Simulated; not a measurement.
# What TiSn (model cell, started as rocksalt type) distorts into, part 2 of 2

Aim: this structure of TiSn (model cell, started as rocksalt type) is to be tested for unstable modes, and one is followed downhill.

DFT PBE, scalar-relativistic, plane waves, PAW.

So far, highest frequency on the path or at a solved wavevector (cm⁻¹): step 2 (response at finite wavevector) 241. Also lowest frequency on the path (cm⁻¹): step 2 -11.3.

The structure was built from a prototype and need not be the compound's stable phase.

## 6. Relaxation from the frozen mode

Starting from the lowest point found, all atoms and the cell are let go, so that strain and other modes of the same symmetry can join in.

The input, input.yaml:

```yaml
crystal:
  lattice:
    - [0.0, -2.8005900653, -2.8005900653]
    - [0.0, 2.8005900653, -2.8005900653]
    - [5.6011801306, 0.0, 0.0]
  atoms:
    - { symbol: Ti, position: [0.5, 0.5, 0.3928797171] }
    - { symbol: Ti, position: [0.0, 0.0, 0.1071202829] }
    - { symbol: Sn, position: [0.5, 0.5, -0.0988223737] }
    - { symbol: Sn, position: [0.0, 0.0, 0.5988223737] }
kpoints:
  mp_grid: { grid: [10, 10, 8] }
hamiltonian:
  xc: pbe
scf:
  occupations: { method: methfessel_paxton, width: 0.15 }
output:
  forces: true
  stress: true
  eigenvalues: true
relax:
  adjacent_minimum: "off"
  f_tol: 0.002
  max_steps: 120
  cell: { stress_tol: 0.03 }
```

Command:

```bash
$ dft run input.yaml --threads 4 --pin off --max-ram 7168MiB --backend cpu --events-out ev --progress --plain --runs-dir out
```

Numbers of over 12 decimals in the logs are rounded to 6 here.

What it wrote:

```text
[...]
Crystal: 4 atoms, lattice volume = 87.864 Å³
Basis set: ecut = 420 eV, 1715 PW (Γ), exchange–correlation on 54×54×80 points (8 copies of the dense FFT grid, shifted against one another)
Bands: 32, of which v1, the nominal top of the filled ones, is band 26 counted from 1 (25 counted from 0)
Symmetry: 16 space group operations
[...]
k-points: 105 of 800
[...]
SCF iter   1: F=—  HF=-17048.343189 eV  |F-HF|=—  |Δ(HF+E_count)|=         —  Δρ=5.22e-3  dr2=2.48e-2  ethr=1.77e-3  ⟨swp⟩=5.8  Hψ=14005  notcnv=0
[...]
SCF iter   7: F=-17048.341597 eV  HF=-17048.341597 eV  |F-HF|=7.89e-9  |Δ(HF+E_count)|=   1.47e-8  S|Δr|=    0.00e0  Δρ=4.56e-6  dr2=1.96e-8  ethr=1.92e-10  ⟨swp⟩=6.6  Hψ=12506  notcnv=0
SCF 1 converged in 7 iterations: F = -17048.341597 eV  dr2 = 1.96e-8
[...]
relax step   1: F+E_penalty+E_count = -17048.34159674 eV  Δ(F+E_penalty+E_count) = +0.000e0 eV  max|allowed force component| = 6.728e-1 eV/Å  Δτ_max = 0.0000 Å  P = -4.201 GPa  Ω = 87.864 Å³  (7 SCF iters, dr2 threshold 1.00e-7 eV, accepted)
Crystal: 4 atoms, lattice volume = 80.115 Å³
Basis set: ecut = 420 eV, 1547 PW (Γ), exchange–correlation on 54×54×80 points (8 copies of the dense FFT grid, shifted against one another)
[...]
SCF iter   7: F=-17048.632096 eV  HF=-17048.632096 eV  |F-HF|=2.08e-7  |Δ(HF+E_count)|=   3.12e-7  S|Δr|=    0.00e0  Δρ=1.58e-5  dr2=3.57e-7  ethr=7.69e-10  ⟨swp⟩=8.0  Hψ=16074  notcnv=0
SCF 2 converged in 7 iterations: F = -17048.632096 eV  dr2 = 3.57e-7
relax step   2: F+E_penalty+E_count = -17048.63209618 eV  Δ(F+E_penalty+E_count) = -2.905e-1 eV  max|allowed force component| = 3.051e-1 eV/Å  Δτ_max = 0.1237 Å  P = +1.731 GPa  Ω = 80.115 Å³  energy of the carried Pulay correction = +1.496e-3 eV  (7 SCF iters, dr2 threshold 4.00e-7 eV, accepted)
Crystal: 4 atoms, lattice volume = 80.327 Å³
Basis set: ecut = 420 eV, 1579 PW (Γ), exchange–correlation on 54×54×80 points (8 copies of the dense FFT grid, shifted against one another)
[...]
SCF iter   6: F=-17048.673662 eV  HF=-17048.673662 eV  |F-HF|=1.23e-9  |Δ(HF+E_count)|=   8.56e-8  S|Δr|=    0.00e0  Δρ=8.04e-6  dr2=4.14e-8  ethr=7.69e-10  ⟨swp⟩=6.9  Hψ=15224  notcnv=0
SCF 3 converged in 6 iterations: F = -17048.673662 eV  dr2 = 4.14e-8
relax step   3: F+E_penalty+E_count = -17048.67366158 eV  Δ(F+E_penalty+E_count) = -4.157e-2 eV  max|allowed force component| = 9.329e-2 eV/Å  Δτ_max = 0.0215 Å  P = +0.436 GPa  Ω = 80.327 Å³  energy of the carried Pulay correction = +1.453e-3 eV  (6 SCF iters, dr2 threshold 4.00e-7 eV, accepted)
[...]
relax step   4: F+E_penalty+E_count = -17048.67462101 eV  Δ(F+E_penalty+E_count) = -9.594e-4 eV  max|allowed force component| = 2.614e-2 eV/Å  Δτ_max = 0.0101 Å  P = -0.185 GPa  Ω = 80.790 Å³  energy of the carried Pulay correction = +1.360e-3 eV  (6 SCF iters, dr2 threshold 4.00e-7 eV, accepted)
[...]
relax step   5: F+E_penalty+E_count = -17048.67496105 eV  Δ(F+E_penalty+E_count) = -3.400e-4 eV  max|allowed force component| = 7.098e-3 eV/Å  Δτ_max = 0.0040 Å  P = +0.026 GPa  Ω = 80.580 Å³  energy of the carried Pulay correction = +1.402e-3 eV  (5 SCF iters, dr2 threshold 9.85e-8 eV, accepted)
[...]
relax step   6: F+E_penalty+E_count = -17048.67496226 eV  Δ(F+E_penalty+E_count) = -1.206e-6 eV  max|allowed force component| = 1.945e-3 eV/Å  Δτ_max = 0.0006 Å  P = -0.006 GPa  Ω = 80.612 Å³  energy of the carried Pulay correction = +1.396e-3 eV  (4 SCF iters, dr2 threshold 3.15e-9 eV, accepted)
Basis set: ecut = 420 eV, 1579 PW (Γ), exchange–correlation on 50×50×80 points (8 copies of the dense FFT grid, shifted against one another)
[...]
SCF iter   6: F=-17048.673694 eV  HF=-17048.673694 eV  |F-HF|=3.64e-12  |Δ(HF+E_count)|=  1.82e-11  S|Δr|=    0.00e0  Δρ=8.40e-8  dr2=4.25e-12  ethr=1.00e-12  ⟨swp⟩=4.9  Hψ=15216  notcnv=0
SCF 7 converged in 6 iterations: F = -17048.673694 eV  dr2 = 4.25e-12
relax step   7: F+E_penalty+E_count = -17048.67369432 eV  Δ(F+E_penalty+E_count) = +1.268e-3 eV  max|allowed force component| = 1.912e-3 eV/Å  Δτ_max = 0.0000 Å  P = -0.002 GPa  Ω = 80.612 Å³  stress off target by 1.01e-2 GPa  SCF on the basis re-selected at this cell (its energy is not comparable with the rows above)  (6 SCF iters)
basis re-selected at this cell: Δ(F+E_penalty+E_count) = +1.268e-3 eV, ΔP = +0.003 GPa vs the last step (what re-selecting the basis moved, of the pressure what is left beyond the Pulay correction that the steps carried, after the strain that the cell walked since its last selection, with what the two solves' SCF thresholds leave and, on support functions, any second-order correction that the steps lacked; it is no measure of the basis error at this ecutwfc). The dense FFT grid was sized anew with the basis: this SCF ran on 25×25×40 points, the steps before it on 27×27×40, so part of this shift can come from that change (see relax.cell in the input reference). [rest of the remark cut]
SCF converged after 6 iterations
[...]
Free energy (F): -17048.673694 eV
[...]
Internal energy: -17048.671957 eV  (E = F + TS)
E sigma→0 (E₀):  -17048.673260 eV
Entropy (-TS):   -0.001737 eV (-0.434 meV/atom)
Fermi energy:    13.220764 eV
[...]
--- Forces (eV/Å), atoms counted from 1 ---
  atom   1  Ti     0.00191193     0.00000000     0.00000000
  atom   2  Ti    -0.00191193     0.00000000     0.00000000
  atom   3  Sn    -0.00070279    -0.00000000     0.00000000
  atom   4  Sn     0.00070279    -0.00000000     0.00000000
  max |Σ_I F_I| component: 4.34e-19 eV/Å
--- Stress (GPa, compression-positive) ---
        0.010119      -0.000000       0.000000
       -0.000000      -0.008487      -0.000000
        0.000000       0.000000      -0.008487
  P = ⅓ Tr σ = -0.0023 GPa (-0.023 kbar)
--- Band table (eV; the first three rows and the last of 105) ---
  k-point 0: bands = [... 22 lower, 12.9674, 12.9674, 13.5330, 13.6172, 13.9003, 13.9003, 14.4280, 14.4280, ... 2 higher]
  k-point 1: bands = [... 22 lower, 12.8155, 12.8155, 13.5531, 13.6172, 13.9470, 13.9470, 14.5512, 14.6484, ... 2 higher]
  k-point 2: bands = [... 22 lower, 12.5639, 12.5639, 13.5919, 13.6170, 13.9685, 13.9685, 14.4837, 14.7798, ... 2 higher]
  k-point 104: bands = [... 22 lower, 10.8099, 10.8099, 12.2929, 12.2929, 13.2082, 13.2082, 14.6194, 14.6194, ... 2 higher]
--- Relaxed structure (6 steps of the walk, 6 accepted, 1 SCFs on fresh bases) ---
  F+E_penalty+E_count = -17048.67369432 eV   max|allowed force component| = 1.912e-3 eV/Å   (the final SCF, on the basis selected at the relaxed cell)
  cell:  # Å, volume = 80.6123 Å³
    - [0, -2.635875, -2.635875]
    - [0, 2.635875, -2.635875]
    - [5.801251, 0, 0.0]
  atoms:
    - { symbol: Ti, position: [0.5, 0.5, 0.368012] }
    - { symbol: Ti, position: [0, 0, 0.131988] }
    - { symbol: Sn, position: [0.5, 0.5, -0.106599] }
    - { symbol: Sn, position: [0, 0, 0.606599] }
```

Run time: 33 s. Hardware: 4 threads of Arm Neoverse V2, shared host; peak memory 0.57 GiB.

Relaxation path:

| step | energy less that of the first step (eV) | largest force component (eV/Å) | pressure (GPa) | volume (Å³) |
| --- | --- | --- | --- | --- |
| 1 | 0.0000 | 0.6728 | -4.20 | 87.86 |
| 2 | -0.2905 | 0.3051 | 1.73 | 80.12 |
| 3 | -0.3321 | 0.0933 | 0.44 | 80.33 |
| 4 | -0.3330 | 0.0261 | -0.19 | 80.79 |
| 5 | -0.3334 | 0.0071 | 0.03 | 80.58 |
| 6 | -0.3334 | 0.0019 | -0.01 | 80.61 |
| 7* | -0.3321 | 0.0019 | 0.00 | 80.61 |

Relaxation steps marked * repeat the geometry before them on a plane-wave basis chosen anew for their cell, so energy and pressure can jump there.

Forces are held to the 16 operations that the run works with; a distortion that breaks them can't arise in this run.

| conventional cell, symmetrised | before | after | change |
| --- | --- | --- | --- |
| a (Å) | 3.961 | 3.728 | -5.9 % |
| b (Å) | 3.961 | 3.728 | -5.9 % |
| c (Å) | 5.601 | 5.801 | +3.6 % |
| volume (Å³/atom) | 21.97 | 20.15 | -8.3 % |

The atoms that moved most (Å, as changes of fractional coordinates times the final cell):

| atom | dx | dy | dz | length |
| --- | --- | --- | --- | --- |
| Ti1 | -0.144 | 0.000 | 0.000 | 0.144 |
| Ti2 | 0.144 | 0.000 | 0.000 | 0.144 |
| Sn4 | 0.045 | 0.000 | 0.000 | 0.045 |
| Sn3 | -0.045 | 0.000 | 0.000 | 0.045 |

Numbers from this step:

| Item | Value |
| --- | --- |
| pressure | -0.002285 GPa |
| volume per atom | 20.15 Å³ |

The distorted start has space group P4/nmm; the relaxation ends in P4/nmm.

## 7. Modes of the new phase, k-mesh 10×10×8

A relaxed structure may still be a saddle point, so its zone-centre modes are computed. No field response is asked, since the mesh shows no gap.

input.yaml, the sections that differ from step 6:

```yaml
crystal:
  lattice:
    - [0.0, -2.6358754473, -2.6358754473]
    - [0.0, 2.6358754473, -2.6358754473]
    - [5.8012510443, 0.0, 0.0]
  atoms:
    - { symbol: Ti, position: [0.5, 0.5, 0.3680120214] }
    - { symbol: Ti, position: [0.0, 0.0, 0.1319879786] }
    - { symbol: Sn, position: [0.5, 0.5, -0.106598562] }
    - { symbol: Sn, position: [0.0, 0.0, 0.606598562] }
output:
  eigenvalues: true
phonons:
  method: dfpt
# kpoints, hamiltonian, scf: as in step 6
# relax: removed
```

What it wrote:

```text
zone centre: on kpoints.mp_grid the ground state, and the responses unless they are solved on pairs of k-points, stand on 155 of the mesh's 800 k-points, reduced under 4 symmetry operations, with k and −k counted as one. Each operation leaves every solved displacement unchanged or reverses it
[...]
Crystal: 4 atoms, lattice volume = 80.612 Å³
Basis set: ecut = 420 eV, 1579 PW (Γ), exchange–correlation on 60×60×80 points (8 copies of the dense FFT grid, shifted against one another)
Bands: 32, of which v1, the nominal top of the filled ones, is band 26 counted from 1 (25 counted from 0)
Symmetry: 16 space group operations
k-points: 155 of 800 (irreducible under 4 space group operations, time reversal used)
[...]
SCF iter   1: F=—  HF=-17048.674032 eV  |F-HF|=—  |Δ(HF+E_count)|=         —  Δρ=2.85e-3  dr2=5.38e-3  ethr=1.77e-3  ⟨swp⟩=5.8  Hψ=20686  notcnv=0
[...]
SCF iter  10: F=-17048.673694 eV  HF=-17048.673694 eV  |F-HF|=7.28e-12  |Δ(HF+E_count)|=  3.64e-12  S|Δr|=    0.00e0  Δρ=4.16e-8  dr2=7.04e-13  ethr=1.00e-12  ⟨swp⟩=6.3  Hψ=20058  notcnv=0
SCF 1 converged in 10 iterations: F = -17048.673694 eV  dr2 = 7.04e-13
[...]
DFPT response loops at Γ: preconditioner auto → Kerker (q_TF=auto, 2.536 Å⁻¹) (partly filled bands, converged f_vac=0.000); β = 1.00, the filter's whole step (`scf.mixing.beta` (0.50) is not read by the response loops under this deck's `scf.mixing.preconditioner`; to damp them name `kerker` or `kerker_dos`, under which they read `scf.mixing.beta`, and type it under 1.00, their step now; both keys bind the ground state too); Broyden in place of MSR1
SCF converged after 10 iterations
[...]
Free energy (F): -17048.673694 eV
[...]
Internal energy: -17048.671957 eV  (E = F + TS)
E sigma→0 (E₀):  -17048.673260 eV
Entropy (-TS):   -0.001737 eV (-0.434 meV/atom)
Fermi energy:    13.220764 eV
[...]
--- Band table (eV; the first three rows and the last of 155) ---
  k-point 0: bands = [... 22 lower, 12.9674, 12.9674, 13.5330, 13.6172, 13.9003, 13.9003, 14.4280, 14.4280, ... 2 higher]
  k-point 1: bands = [... 22 lower, 12.8155, 12.8155, 13.5531, 13.6172, 13.9470, 13.9470, 14.5512, 14.6484, ... 2 higher]
  k-point 2: bands = [... 22 lower, 12.5639, 12.5639, 13.5919, 13.6170, 13.9685, 13.9685, 14.4837, 14.7798, ... 2 higher]
  k-point 154: bands = [... 22 lower, 10.8099, 10.8099, 12.2929, 12.2929, 13.2082, 13.2082, 14.6194, 14.6194, ... 2 higher]
--- Phonons (Γ-DFPT): 4 representative perturbations + reference, on 155 of 800 k-points (Σ response iterations 12) ---
  k mesh reduced under 4 symmetry operations, with k and −k counted as one. Each operation leaves every solved displacement unchanged or reverses it
  ASR residual: 6.554e-5 → 0.000e0 eV/Å²; symmetrization residual: 2.730e-5 eV/Å²
  ASR residual per site (eV/Å²): 6.55e-5 6.55e-5 6.01e-5 6.01e-5
  Γ frequencies (cm⁻¹): 0.00 0.00 0.00 116.19 116.19 140.00 163.98 163.98 243.46 245.02 245.02 274.43
  non-analytic LO–TO correction: not included (Born effective charges unavailable; polar crystals: no LO–TO splitting at Γ)
```

Run time: 59 s. Hardware: 4 threads; peak memory 1.7 GiB; 3.7 min of CPU time.

Numbers from this step:

| Property | Result |
| --- | --- |
| sum-rule residual before enforcement | 6.55e-5 eV/Å² |
| point group | 4/mmm |
| highest optical mode at the zone centre (no LO-TO term) | 274.4 cm⁻¹ |
| lowest optical zone-centre mode | 116.2 cm⁻¹ |

Patterns of degenerate modes are one choice out of their space. The modes at Γ (shares of kinetic energy by element, %):

| mode | frequency (cm⁻¹) | symmetry | Ti % | Sn % |
| --- | --- | --- | --- | --- |
| 1 | 0.0 | acoustic | 29 | 71 |
| 2 | 0.0 | acoustic | 29 | 71 |
| 3 | 0.0 | acoustic | 29 | 71 |
| 4 | 116.2 | Eg | 7 | 93 |
| 5 | 116.2 | Eg | 7 | 93 |
| 6 | 140.0 | A1g | 12 | 88 |
| 7 | 164.0 | Eu | 71 | 29 |
| 8 | 164.0 | Eu | 71 | 29 |
| 9 | 243.5 | A2u | 71 | 29 |
| 10 | 245.0 | Eg | 93 | 7 |
| 11 | 245.0 | Eg | 93 | 7 |
| 12 | 274.4 | A1g | 88 | 12 |

Displacements in mode 4 (116.2 cm⁻¹), the largest set to 1:
```
Ti1  0.00  0.43 -0.33
Ti2  0.00 -0.43  0.33
Sn3  0.00 -1.00  0.76
Sn4  0.00  1.00 -0.76
```

Displacements in mode 12 (274.4 cm⁻¹), the largest set to 1:
```
Ti1 -1.00  0.00  0.00
Ti2  1.00  0.00  0.00
Sn3  0.24  0.00  0.00
Sn4 -0.24  0.00  0.00
```

Before it was imposed, the acoustic sum rule was missed by 6.6e-5 eV/Å². Small misses are needed for a sound result but don't prove that mesh and cutoff are converged. The lowest optical mode is real, 116 cm⁻¹.

## 8. The phases reached

The phases reached along the modes that were followed are set side by side.

Energies are those of the first relaxation, on the mesh of the frozen mode; space group, volume and gap are those of the last relaxation. Phases, by row:

| mode frozen in | space group | energy from parent (meV/atom) | volume (Å³/atom) | gap on mesh (eV) | lowest zone-centre optical mode (cm⁻¹) | largest shift (Å) |
| --- | --- | --- | --- | --- | --- | --- |
| parent | Fm-3m | 0 | 21.97 | 0 | – | – |
| q = (0, -0.5, -0.5), 11i cm⁻¹ | P4/nmm | -165.5 | 20.15 | 0 | 116.2 | 0.766 |

## 9. Summary of results

- unstable mode of the parent: q = (0, -0.5, -0.5), 11i cm⁻¹
- depth at the lowest point sampled: 82.6 meV/atom
- largest atomic shift at that point: 0.6 Å
- space group reached (within 0.01 Å): P4/nmm
- energy gained over the parent (first relaxation, on the mesh of the frozen mode): 166 meV/atom
- volume per atom, phase reached: 20.2 Å³
- lowest optical zone-centre mode, phase reached: 116 cm⁻¹
- highest optical mode at the zone centre (no LO-TO term), phase reached: 274 cm⁻¹

In words: Along this mode the structure falls into P4/nmm, 166 meV/atom below the parent. At the parent's cell the well is 82.63 meV/atom deep on the steps tried, with its lowest point at a shift of 0.6 Å. That is the last step tried, so the steps alone don't bracket the bottom of the well. Relaxing atoms and cell changes the gain by +82.89 meV/atom against the lowest step (energies at zero smearing). The new phase has no imaginary mode at the zone centre of its cell; other wavevectors were not checked. Each path keeps the symmetry of its pattern, so a lower phase may lie along a pattern not tried. With no gap, or one that is small against the smearing, the frequencies hang on the k mesh and the smearing, most of all near Kohn anomalies. Spin-orbit coupling is left out, which can matter for the heavy elements here. The starting cell was built on a prototype and not taken from a measurement, so the phase need not exist.

[Logs are printed without paths, hosts, clocks, repeated set-up lines and the standing remarks that a program may print on its own settings, such as how far it seeks lower states.]

[Hosts, paths, dates, database ids (printed as entryN), source tags and the programs' standing remarks are cut or masked in the printed files.]
